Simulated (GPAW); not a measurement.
# Cr K-edge XANES of CrAgO2 (P1)

Aim: the near-edge shape at the Cr K edge of CrAgO2 (P1), and what the core hole does to it.

Calculated with GPAW 26.7.0; X-ray absorption from dipole matrix elements to empty bands, plane-wave PAW LDA+U.

Most raw output is cut from this account.

### 1. The structure

It takes space group Cc (No. 9, monoclinic). The conventional cell has a = 12.499 Å, b = 3.014 Å, c = 5.241 Å, α = 90.00°, β = 98.15°, γ = 90.00°. Nearest to Ag lie 4 O at 2.18 to 2.60 Å. Nearest to Cr lie 6 O at 2.01 to 2.05 Å. Nearest to O lie 3 Cr at 2.05 Å and 3 Ag at 2.59 to 2.60 Å. Nearest to O lie 3 Cr at 2.01 to 2.02 Å and 1 Ag at 2.18 Å. Farther neighbours and most contacts between anions are not listed.

Coordinates:

```cif
data_structure
_symmetry_space_group_name_H-M 'P 1'
_symmetry_Int_Tables_number 1
_cell_length_a 3.0145
_cell_length_b 5.2406
_cell_length_c 6.4285
_cell_angle_alpha 82.081
_cell_angle_beta 76.442
_cell_angle_gamma 89.992
_cell_volume 97.73
loop_
_atom_site_label
_atom_site_type_symbol
_atom_site_fract_x
_atom_site_fract_y
_atom_site_fract_z
_atom_site_occupancy
Ag1 Ag 0.24000 0.08000 0.51972 1
Ag2 Ag 0.74028 0.58002 0.51973 1
Cr3 Cr 0.49515 0.49922 0.00451 1
Cr4 Cr 0.00033 0.99922 0.00453 1
O5 O 0.08201 0.36112 0.83115 1
O6 O 0.58687 0.86116 0.83112 1
O7 O 0.41896 0.13913 0.16761 1
O8 O 0.91340 0.63913 0.16762 1
```

### 2. The field without a hole

The ground state comes first: it tells whether the system has a gap, which decides how the excited electron is treated.

File scf.py:

```python
import numpy as np
from ase import Atoms
from ase.parallel import parprint, paropen
from gpaw import GPAW, PW, FermiDirac, Mixer, MixerDif, setup_paths
from gpaw.test import gen
setup_paths.insert(0, '.')
gen('Cr', name='nch1s', xcname='LDA', corehole=(1, 0, 0), write_xml=True)
from gpaw.mpi import world
world.barrier()

atoms = Atoms('Ag2Cr2O4',
    cell=[[3.01446899, 0, 0],
     [0.00072473, 5.24061632, 0],
     [1.50704244, 0.88545048, 6.18635131]],
    scaled_positions=[[0.239999, 0.0799985, 0.5197165],
     [0.740278, 0.5800195, 0.5197265],
     [0.49515, 0.499225, 0.0045135],
     [0.000326, 0.999219, 0.004534],
     [0.082014, 0.3611205, 0.831155],
     [0.586869, 0.8611595, 0.8311215],
     [0.418965, 0.1391315, 0.167614],
     [0.9134, 0.6391265, 0.167619]],
    magmoms=[0.0, 0.0, 3.0, -3.0, 0.0, 0.0, 0.0, 0.0],
    pbc=True)
atoms.calc = calc = GPAW(legacy_gpaw=True, mode=PW(500, force_complex_dtype=True), xc='LDA', setups={'Cr': ':d,3.7', 2: 'nch1s:d,3.7'},
    kpts={'size': (5, 3, 3), 'gamma': True}, occupations=FermiDirac(0.05),
    charge=0, mixer=MixerDif(0.05, 8, 50), maxiter=150,
    convergence={'density': 0.0001, 'eigenstates': 1e-6}, txt='scf.txt')
energy = atoms.get_potential_energy() + calc.get_reference_energy()
ef = calc.get_fermi_level()
out = dict(energy=energy, fermi=ef, forces=atoms.get_forces().tolist(), magmoms=atoms.get_magnetic_moments().tolist())
parprint(f'all-electron energy {energy:.4f} eV, Fermi level {ef:.4f} eV')
ev = np.array([[calc.get_eigenvalues(k, s) for k in range(len(calc.get_ibz_k_points()))] for s in range(calc.get_number_of_spins())])
out['homo'], out['lumo'], out['counts'] = ev[ev < ef].max(), ev[ev > ef].min(), sorted(set((ev < ef).sum((0, 2)).tolist()))
out['filled'] = (ev[:, 0] < ef).sum(1).tolist()
import json
with paropen('out.json', 'w') as f:
    json.dump(out, f)
```

On the command line:

```sh
> OMP_NUM_THREADS=1 mpirun -n 4 gpaw python scf.py
```

The job ended after 29 s (4 MPI ranks of AMD EPYC 9R14 (Zen 4), shared host; peak memory 0.33 GiB).

The mesh shows a gap of 1.52 eV, so the hole is first treated in a charged cell, without the excited electron.

Site moments (μB): -0.01, 0.01, 2.86, -2.86, -0.01, 0.01, 0.01, -0.01.

### 3. Spectrum without a core hole, Cr atom 3

Without a hole the spectrum is the empty density of states of the right symmetry on the absorber, weighted by matrix elements. It needs only the small cell and serves as the baseline. The data set with a hole of occupation 0 only carries the core orbital.

The absorber has 3 O at 2.01 Å and 3 O at 2.05 Å (octahedral, site symmetry 1).

File xas.py:

```python
import numpy as np
from ase import Atoms
from ase.parallel import parprint, paropen
from gpaw import GPAW, PW, FermiDirac, Mixer, MixerDif, setup_paths
from gpaw.test import gen
setup_paths.insert(0, '.')
gen('Cr', name='nch1s', xcname='LDA', corehole=(1, 0, 0), write_xml=True)
from gpaw.mpi import world
world.barrier()

atoms = Atoms('Ag2Cr2O4',
    cell=[[3.01446899, 0, 0],
     [0.00072473, 5.24061632, 0],
     [1.50704244, 0.88545048, 6.18635131]],
    scaled_positions=[[0.239999, 0.0799985, 0.5197165],
     [0.740278, 0.5800195, 0.5197265],
     [0.49515, 0.499225, 0.0045135],
     [0.000326, 0.999219, 0.004534],
     [0.082014, 0.3611205, 0.831155],
     [0.586869, 0.8611595, 0.8311215],
     [0.418965, 0.1391315, 0.167614],
     [0.9134, 0.6391265, 0.167619]],
    magmoms=[0.0, 0.0, 3.0, -3.0, 0.0, 0.0, 0.0, 0.0],
    pbc=True)
atoms.calc = calc = GPAW(legacy_gpaw=True, mode=PW(500, force_complex_dtype=True), xc='LDA', setups={'Cr': ':d,3.7', 2: 'nch1s:d,3.7'},
    kpts={'size': (5, 3, 3), 'gamma': True}, occupations=FermiDirac(0.02),
    charge=0, mixer=MixerDif(0.05, 8, 50), maxiter=150,
    convergence={'density': 0.0001, 'eigenstates': 1e-6}, txt='scf.txt')
energy = atoms.get_potential_energy() + calc.get_reference_energy()
ef = calc.get_fermi_level()
out = dict(energy=energy, fermi=ef, forces=atoms.get_forces().tolist(), magmoms=atoms.get_magnetic_moments().tolist())
parprint(f'all-electron energy {energy:.4f} eV, Fermi level {ef:.4f} eV')
ev = np.array([[calc.get_eigenvalues(k, s) for k in range(len(calc.get_ibz_k_points()))] for s in range(calc.get_number_of_spins())])
out['homo'], out['lumo'], out['counts'] = ev[ev < ef].max(), ev[ev > ef].min(), sorted(set((ev < ef).sum((0, 2)).tolist()))
out['filled'] = (ev[:, 0] < ef).sum(1).tolist()

from ase.units import Ha
from gpaw.xas import dipole_matrix_elements
nb = int(calc.get_number_of_electrons() / 2) + 71
top, nb = nb, nb + 8 + nb // 12
nscf = calc.fixed_density(kpts={'size': (4, 3, 2), 'gamma': True}, nbands=nb,
    convergence={'bands': top, 'eigenstates': 5e-3}, maxiter=60, txt='nscf.txt')
cell = atoms.cell.array
ops = [cell.T @ U.T @ np.linalg.inv(cell.T) for U in nscf.wfs.kd.symmetry.op_scc]
filled = [35, 35]  # bands filled in the ground state, by spin
E = np.arange(-25, 34, 0.1)
fwhm = np.interp(E, [4, 25], [1.08, 3.5])
Y, X, zero, highest = 0, 0, 1e9, 1e9
for spin in range(nscf.get_number_of_spins()):
    wfs = nscf.wfs
    mine = wfs.bd.get_slice()  # this rank's bands
    A = dipole_matrix_elements(wfs.setups[2])
    eps = np.zeros((wfs.kd.nibzkpts, nb))
    d = np.zeros((3, A.shape[1], wfs.kd.nibzkpts, nb), complex)
    for kpt in wfs.kpt_u:
        if kpt.s == spin and 2 in kpt.P_ani:
            eps[kpt.k, mine] = kpt.eps_n * Ha
            d[:, :, kpt.k, mine] = (kpt.weight * wfs.nspins / 2) ** 0.5 * np.inner(A, kpt.P_ani[2])
    world.sum(eps)
    world.sum(d)
    T = np.einsum('amkn,bmkn->abkn', d, d.conj()).real
    T = sum(np.einsum('ai,ijkn,bj->abkn', R, T, R) for R in ops) / len(ops)
    empty = np.ones_like(eps, bool) & (np.arange(nb) >= filled[spin])
    zero, highest = min(zero, eps[empty].min()), min(highest, eps[:, top - 1].min())
    lines = [(eps, T, empty)] if spin == 0 else lines + [(eps, T, empty)]
for eps, T, empty in lines:
    f = np.einsum('aakn->akn', T).reshape(3, -1)
    x = eps.ravel() - zero
    w = np.interp(x, E, fwhm) / 2.35482
    g = np.exp(-0.5 * ((E[:, None] - x) / w) ** 2) / (w * (2 * np.pi) ** 0.5)
    Y = Y + (f * empty.ravel()) @ g.T
    X = X + (f * ~empty.ravel()) @ g.T
out.update(E=E.round(2).tolist(), xas=Y.tolist(), xes=X.tolist(), zero=zero, valid=highest - zero, nk=len(eps), nb=nb)
for i in range(0, len(E), 10):
    parprint(f'{E[i]:7.2f}', *(f'{v:10.3e}' for v in Y[:, i]))
import json
with paropen('out.json', 'w') as f:
    json.dump(out, f)
```

On the command line:

```sh
> OMP_NUM_THREADS=1 mpirun -n 4 gpaw python xas.py
```

Elapsed: 44 s, on 4 MPI ranks; peak memory 0.43 GiB.

The Cr K spectrum, Cr atom 3, no core hole (energy from the lowest empty level; intensity scaled to a mean of 1 over the first 20 eV; polarised curves are means over the symmetry-equivalent atoms):

| E (eV) | isotropic | ε ∥ x | ε ∥ y | ε ∥ z |
| --- | --- | --- | --- | --- |
| -2.0 | 0.00 | 0.00 | 0.00 | 0.00 |
| -1.5 | 0.00 | 0.00 | 0.00 | 0.00 |
| -1.0 | 0.00 | 0.00 | 0.00 | 0.00 |
| -0.5 | 0.00 | 0.00 | 0.00 | 0.00 |
| 0.0 | 0.01 | 0.01 | 0.01 | 0.01 |
| 0.5 | 0.03 | 0.03 | 0.03 | 0.02 |
| 1.0 | 0.05 | 0.05 | 0.05 | 0.04 |
| 1.5 | 0.04 | 0.05 | 0.05 | 0.03 |
| 2.0 | 0.03 | 0.04 | 0.04 | 0.02 |
| 2.5 | 0.03 | 0.04 | 0.03 | 0.03 |
| 3.0 | 0.03 | 0.02 | 0.03 | 0.03 |
| 3.5 | 0.03 | 0.03 | 0.04 | 0.02 |
| 4.0 | 0.04 | 0.04 | 0.05 | 0.03 |
| 4.5 | 0.05 | 0.05 | 0.05 | 0.05 |
| 5.0 | 0.05 | 0.05 | 0.05 | 0.06 |
| 5.5 | 0.06 | 0.06 | 0.05 | 0.07 |
| 6.0 | 0.11 | 0.10 | 0.08 | 0.15 |
| 6.5 | 0.40 | 0.38 | 0.37 | 0.45 |
| 7.0 | 1.36 | 1.32 | 1.36 | 1.41 |
| 7.5 | 3.00 | 2.93 | 3.01 | 3.05 |
| 8.0 | 3.92 | 3.84 | 3.86 | 4.05 |
| 8.5 | 3.15 | 3.08 | 3.03 | 3.35 |
| 9.0 | 2.14 | 2.12 | 2.06 | 2.24 |
| 9.5 | 2.31 | 2.34 | 2.32 | 2.27 |
| 10.0 | 3.07 | 3.08 | 3.08 | 3.04 |
| 10.5 | 3.10 | 3.02 | 3.03 | 3.25 |
| 11.0 | 2.18 | 2.03 | 2.03 | 2.48 |
| 11.5 | 1.13 | 1.00 | 0.97 | 1.42 |
| 12.0 | 0.58 | 0.49 | 0.44 | 0.81 |
| 12.5 | 0.46 | 0.38 | 0.34 | 0.66 |
| 13.0 | 0.50 | 0.41 | 0.39 | 0.69 |
| 13.5 | 0.54 | 0.45 | 0.45 | 0.70 |
| 14.0 | 0.54 | 0.47 | 0.49 | 0.67 |
| 14.5 | 0.53 | 0.49 | 0.50 | 0.61 |
| 15.0 | 0.53 | 0.53 | 0.53 | 0.53 |
| 15.5 | 0.55 | 0.59 | 0.60 | 0.47 |
| 16.0 | 0.64 | 0.72 | 0.75 | 0.44 |
| 16.5 | 0.79 | 0.92 | 0.99 | 0.44 |
| 17.0 | 0.99 | 1.20 | 1.28 | 0.50 |
| 17.5 | 1.22 | 1.49 | 1.55 | 0.61 |
| 18.0 | 1.38 | 1.69 | 1.69 | 0.76 |
| 18.5 | 1.42 | 1.69 | 1.65 | 0.91 |
| 19.0 | 1.32 | 1.50 | 1.43 | 1.03 |
| 19.5 | 1.12 | 1.19 | 1.12 | 1.06 |
| 20.0 | 0.91 | 0.88 | 0.83 | 1.01 |
| 20.5 | 0.72 | 0.64 | 0.62 | 0.91 |
| 21.0 | 0.60 | 0.51 | 0.51 | 0.78 |
| 21.5 | 0.52 | 0.45 | 0.46 | 0.66 |
| 22.0 | 0.48 | 0.43 | 0.45 | 0.57 |
| 22.5 | 0.46 | 0.44 | 0.45 | 0.50 |
| 23.0 | 0.45 | 0.44 | 0.46 | 0.45 |
| 23.5 | 0.45 | 0.45 | 0.48 | 0.43 |
| 24.0 | 0.46 | 0.46 | 0.49 | 0.43 |
| 24.5 | 0.47 | 0.46 | 0.49 | 0.45 |
| 25.0 | 0.48 | 0.47 | 0.49 | 0.49 |
| 25.5 | 0.50 | 0.48 | 0.48 | 0.53 |
| 26.0 | 0.52 | 0.49 | 0.48 | 0.58 |
| 26.5 | 0.54 | 0.51 | 0.48 | 0.63 |
| 27.0 | 0.56 | 0.53 | 0.49 | 0.67 |
| 27.5 | 0.59 | 0.55 | 0.52 | 0.69 |
| 28.0 | 0.61 | 0.58 | 0.55 | 0.70 |
| 28.5 | 0.64 | 0.61 | 0.60 | 0.70 |
| 29.0 | 0.66 | 0.64 | 0.65 | 0.69 |
| 29.5 | 0.68 | 0.67 | 0.70 | 0.67 |
| 30.0 | 0.69 | 0.70 | 0.74 | 0.64 |
| 30.5 | 0.70 | 0.72 | 0.76 | 0.61 |
| 31.0 | 0.70 | 0.73 | 0.77 | 0.59 |
| 31.5 | 0.70 | 0.75 | 0.78 | 0.57 |
| 32.0 | 0.70 | 0.76 | 0.78 | 0.55 |

Main maxima below 30 eV (height): 8.0 eV (3.92), 10.3 eV (3.22) and 18.4 eV (1.42). A K edge sees empty p states. The first eV above the zero hold little dipole weight, as the lowest empty bands are of d character; the main edge, of 4p character, rises through 0.6 near 7 eV above the zero.

The same matrix elements for filled bands give the Cr K emission of Cr atom 3 (ground-state approximation; energy from the lowest empty level, largest value 1):

```csv
E (eV),emission
-24.00,0.00
-23.25,0.00
-22.50,0.00
-21.75,0.00
-21.00,0.00
-20.25,0.00
-19.50,0.02
-18.75,0.22
-18.00,0.67
-17.25,0.30
-16.50,0.01
-15.75,0.00
-15.00,0.00
-14.25,0.00
-13.50,0.00
-12.75,0.00
-12.00,0.00
-11.25,0.00
-10.50,0.00
-9.75,0.00
-9.00,0.00
-8.25,0.00
-7.50,0.05
-6.75,0.43
-6.00,0.97
-5.25,0.82
-4.50,0.89
-3.75,0.89
-3.00,0.85
-2.25,0.99
-1.50,0.55
-0.75,0.05
0.00,0.00
0.75,0.00
1.50,0.00
2.25,0.00
3.00,0.00
```

Emission maxima: -17.8 eV (0.67), -5.8 eV (0.99), -4.2 eV (0.92) and -2.2 eV (1.00).

### 4. Supercell without a hole, the energy reference

The photon energy needs a difference of total energies, so the cell and mesh of the coming hole run are first run without a hole.

File scf.py:

```python
import numpy as np
from ase import Atoms
from ase.parallel import parprint, paropen
from gpaw import GPAW, PW, FermiDirac, Mixer, MixerDif, setup_paths
from gpaw.test import gen
setup_paths.insert(0, '.')
gen('Cr', name='nch1s', xcname='LDA', corehole=(1, 0, 0), write_xml=True)
from gpaw.mpi import world
world.barrier()

atoms = Atoms('Ag4Cr4O8',
    cell=[[6.02893798, 0, 0],
     [3.01374426, -5.24061632, 0],
     [1.50742654, -0.88545048, -6.18635131]],
    scaled_positions=[[0.419857, 0.9200015, 0.4802835],
     [0.919857, 0.9200015, 0.4802835],
     [0.920012, 0.4199805, 0.4802735],
     [0.420012, 0.4199805, 0.4802735],
     [0.49944425, 0.500775, 0.9954865],
     [0.99944425, 0.500775, 0.9954865],
     [0.5020395, 0.000781, 0.995466],
     [0.0020395, 0.000781, 0.995466],
     [0.63714475, 0.6388795, 0.168845],
     [0.13714475, 0.6388795, 0.168845],
     [0.139575, 0.1388405, 0.1688785],
     [0.639575, 0.1388405, 0.1688785],
     [0.36285525, 0.8608685, 0.832386],
     [0.86285525, 0.8608685, 0.832386],
     [0.86007275, 0.3608735, 0.832381],
     [0.36007275, 0.3608735, 0.832381]],
    magmoms=[0.0, 0.0, 0.0, 0.0, 3.0, 3.0, -3.0, -3.0, 0.0, 0.0, 0.0, 0.0, 0.0, 0.0, 0.0, 0.0],
    pbc=True)
atoms.calc = calc = GPAW(legacy_gpaw=True, mode=PW(500, force_complex_dtype=True), xc='LDA', setups={'Cr': ':d,3.7', 4: 'nch1s:d,3.7'},
    kpts={'size': (3, 3, 2), 'gamma': True}, occupations=FermiDirac(0.02),
    charge=0, mixer=MixerDif(0.05, 8, 50), maxiter=150,
    convergence={'density': 0.0001, 'eigenstates': 1e-6}, txt='scf.txt')
energy = atoms.get_potential_energy() + calc.get_reference_energy()
ef = calc.get_fermi_level()
out = dict(energy=energy, fermi=ef, forces=atoms.get_forces().tolist(), magmoms=atoms.get_magnetic_moments().tolist())
parprint(f'all-electron energy {energy:.4f} eV, Fermi level {ef:.4f} eV')
ev = np.array([[calc.get_eigenvalues(k, s) for k in range(len(calc.get_ibz_k_points()))] for s in range(calc.get_number_of_spins())])
out['homo'], out['lumo'], out['counts'] = ev[ev < ef].max(), ev[ev > ef].min(), sorted(set((ev < ef).sum((0, 2)).tolist()))
out['filled'] = (ev[:, 0] < ef).sum(1).tolist()
import json
with paropen('out.json', 'w') as f:
    json.dump(out, f)
```

On the command line:

```sh
> OMP_NUM_THREADS=1 mpirun -n 4 gpaw python scf.py
```

Elapsed: 61 s, on 4 MPI ranks; peak memory 0.39 GiB.

Reference energy: -708304.094 eV with the cores included.

(Continued in part 2 of 2.)

[Logs are printed without paths, hosts, clocks, repeated set-up lines and the standing remarks that a program may print on its own settings, such as how far it seeks lower states.]

[Hosts, paths, dates, database ids (printed as entryN), source tags and the programs' standing remarks are cut or masked in the printed files.]

[Lists of maxima count a maximum above −3 eV only where it reaches 4 % of the highest in the window and stands out from its surroundings by 2 % of it (1.5 % where it reaches 55 %); shoulders and weaker maxima are passed over, and of the rest the first, up to two pre-edge ones and the few strongest are named.]
